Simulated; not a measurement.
# How many bands does the GW gap of WO2 (2H monolayer) need?, part 2 of 2

How do accuracy and time trade against each other in G0W0 on WO2 (2H monolayer)?

G0W0 on PBEsol, plane waves, PAW; PAW set soft_1. Known limits of the many-body steps: not at the basis limit; coarse mesh for a sheet; no spin-orbit coupling.

So far. Step 5 (683 empty bands, screening to 135 eV): Against the run with 6×6×1 mesh, 372 empty bands, screening to 90 eV, PAW set soft_1 files, the gap moves by +0.02 eV.

### 6. Changing the k mesh: 3×3×1 mesh, 172 empty bands, screening to 54 eV, PAW set soft_1 files

Only the mesh changes. It samples the long-range screening, which converges on its own terms. Bands and cutoff differ from the step before, so it is read against an earlier run that matches them.

input.yaml

```yaml
crystal:
  lattice:
    - [2.8079840141, 0.0, 0.0]
    - [-1.4039920071, 2.4317854897, 0.0]
    - [0.0, 0.0, 28.1]
  atoms:
    - { symbol: W, position: [0.3333333333, 0.6666666667, 0.5] }
    - { symbol: O, position: [0.6666666667, 0.3333333333, 0.543690874] }
    - { symbol: O, position: [0.6666666667, 0.3333333333, 0.456309126] }
  periodic: [true, true, false]
kpoints:
  mp_grid: { grid: [3, 3, 1] }
hamiltonian:
  xc: pbesol
  pseudopotentials: { kind: paw, paw: { folder: soft_1 }, xc_functional: pbe }
scf:
  occupations: { method: fixed }
gw:
  n_empty_bands: 172
  ecut_chi: 54.0
  qp_bands: [v2, c2]
  qp_kpoints: band_edges
  screening: { model: contour_deformation }
```

Started as:

```console
> dft run input.yaml --threads 4 --pin off --max-ram 17510MiB --backend cpu --events-out ev --progress --plain --runs-dir out
```

Numbers of over 12 decimals in the logs are rounded to 6 here.

The program printed:

```text
[...]
Crystal: 3 atoms, lattice volume = 191.878 Å³
Basis set: ecut = 420 eV, 3777 PW (Γ)
Bands: 17, of which v1, the nominal top of the filled ones, is band 13 counted from 1 (12 counted from 0)
Symmetry: 12 space group operations
[...]
k-points: 3 of 9 (time reversal used)
[...]
1    14     -3.3972   -17.5139    -4.6107   -23.1886  0.7126    -2.2663    -2.3331  root
     1    15     -3.2630   -17.6814    -4.2023   -22.8649  0.7036    -2.2234    -2.2818  root
     2    12    -10.3899   -26.6051     5.4425   -20.9673  0.6789   -10.5869   -10.5853  root
     2    13     -7.9846   -22.5162     2.2134   -20.4670  0.7212    -7.8211    -7.8203  root
     2    14     -4.9473   -16.7817    -4.0860   -21.8532  0.7196    -3.9092    -3.9618  root
     2    15     -1.7782   -17.2052    -5.7597   -24.0743  0.6285    -0.6689    -0.6689  root
[key lines of the parts left out:]
SCF converged after 9 iterations
Free energy (F): -11380.119824 eV
Fermi energy:    -6.375538 eV
```

Elapsed: 15 s, on 4 threads of Arm Neoverse N1, shared host; peak memory 0.85 GiB.

This step gave:

| Quantity | Value |
| --- | --- |
| bands summed | 185 |
| plane waves in the screening matrix | 183 |
| G0W0 gap on the mesh | 2.290 eV |
| k of the valence top | 0, 0, 0 |
| k of the conduction bottom | 0.3333, 0.3333, 0 |
| starting gap on the mesh | 1.428 eV |
| least direct G0W0 gap on the computed points | 2.866 eV |

Against the run with 6×6×1 mesh, 172 empty bands, screening to 54 eV, PAW set soft_1 files, the gap moves by −0.27 eV.

### 7. Changing the k mesh: 9×9×1 mesh, 172 empty bands, screening to 54 eV, PAW set soft_1 files

input.yaml, as its differences from that of step 6:

```diff
@@ -11,3 +11,3 @@
 kpoints:
-  mp_grid: { grid: [3, 3, 1] }
+  mp_grid: { grid: [9, 9, 1] }
 hamiltonian:
```

The program printed:

```text
[...]
Crystal: 3 atoms, lattice volume = 191.878 Å³
Basis set: ecut = 420 eV, 3777 PW (Γ)
Bands: 17, of which v1, the nominal top of the filled ones, is band 13 counted from 1 (12 counted from 0)
Symmetry: 12 space group operations
[...]
k-points: 12 of 81 (time reversal used)
[...]
1    15     -4.1173   -17.4370    -3.2754   -21.9056  0.7457    -2.8780    -2.9241  root
[...]
11    12    -10.3143   -26.6616     5.3317   -20.9560  0.6938   -10.6933   -10.6882  root
    11    13     -7.9497   -21.9696     1.5442   -20.4730  0.7549    -7.9020    -7.9020  root
    11    14     -4.8810   -17.4532    -3.2470   -21.8657  0.7605    -3.6776    -3.7154  root
    11    15     -1.7214   -17.1614    -5.6310   -24.0685  0.7048    -0.3559    -0.4453  root
[key lines of the parts left out:]
SCF converged after 9 iterations
Free energy (F): -11380.222965 eV
Fermi energy:    -6.315448 eV
```

Run time: 2.6 min. Hardware: 4 threads; peak memory 1.1 GiB.

Numbers from this step:

- bands summed: 185
- plane waves in the screening matrix: 183
- G0W0 gap on the mesh: 2.570 eV
- k of the valence top: 0, 0, 0
- k of the conduction bottom: 0.3333, 0.3333, 0
- starting gap on the mesh: 1.434 eV
- least direct G0W0 gap on the computed points: 3.173 eV

Against the run with 3×3×1 mesh, 172 empty bands, screening to 54 eV, PAW set soft_1 files, the gap moves by +0.28 eV.

### 8. Convergence and cost

Times are wall times on 4 threads of Arm Neoverse N1, shared host, good to a factor of about two.

```
 mesh           files            frequency  bands summed  cutoff (eV)  start (eV)  G0W0 (eV)     time  host memory (GiB)
6×6×1  PAW set soft_1  contour deformation            74           27       1.434      2.751     16 s               0.54
6×6×1  PAW set soft_1  contour deformation           185           54       1.434      2.562     54 s                1.1
6×6×1  PAW set soft_1  contour deformation           385           90       1.434      2.537  3.5 min                2.5
6×6×1  PAW set soft_1  contour deformation           696          135       1.434      2.559   14 min                5.7
3×3×1  PAW set soft_1  contour deformation           185           54       1.428      2.290     15 s               0.85
9×9×1  PAW set soft_1  contour deformation           185           54       1.434      2.570  2.6 min                1.1
```

How the two edges are built up, in eV (the quasiparticle level is the starting level plus Σx plus Σc less Vxc):

```csv
run,edge,start,Σx,Σc,Vxc,Z,QP
74 bands,valence top,-6.32,-21.96,1.71,-20.43,0.76,-6.13
74 bands,conduction bottom,-4.88,-17.37,-2.99,-21.87,0.76,-3.38
185 bands,valence top,-6.32,-21.96,1.55,-20.43,0.75,-6.29
185 bands,conduction bottom,-4.88,-17.37,-3.35,-21.87,0.76,-3.73
385 bands,valence top,-6.32,-21.96,1.34,-20.43,0.74,-6.51
385 bands,conduction bottom,-4.88,-17.37,-3.59,-21.87,0.75,-3.97
696 bands,valence top,-6.32,-21.96,1.15,-20.43,0.74,-6.69
696 bands,conduction bottom,-4.88,-17.37,-3.75,-21.87,0.75,-4.13
```

### 9. Summary of results

```yaml
74_bands_27_ev: 2.751 eV
185_bands_54_ev: 2.562 eV
385_bands_90_ev: 2.537 eV
696_bands_135_ev: 2.559 eV
mesh_and_start: 6×6×1, PBEsol
```

In words: From 74 to 696 bands the gap moves by −0.19 eV while the time grows 54-fold. Σc changes by −0.56 eV at the valence top and −0.76 eV at the conduction bottom, so the levels themselves move more than the gap between them. The gap turns back along the series, so no limit is drawn from it. On the 3×3×1 mesh in place of 6×6×1 the gap differs by −0.27 eV, of which −0.01 eV is already in the start. On the 9×9×1 mesh in place of 6×6×1 the gap differs by +0.01 eV, of which +0.0003 eV is already in the start. The mesh in the plane is coarse for a sheet; gap and any exciton binding can still move on denser ones. The many-body steps are scalar-relativistic: spin-orbit coupling is not in them.

[Paths, hosts, dates, memory and timing lines, banners, echoed tables and standing remarks are left out of the program output.]

[Logs are printed without paths, hosts, clocks, repeated set-up lines and the standing remarks that a program may print on its own settings, such as how far it seeks lower states.]

[Runs of the session that timed out or met a known fault of the program may be left out.]

[Cells called generated may have been cut or substituted from an entry of the Crystallography Open Database or the Materials Project.]

[Hosts, paths, dates, database ids (printed as entryN), source tags and the programs' standing remarks are cut or masked in the printed files.]
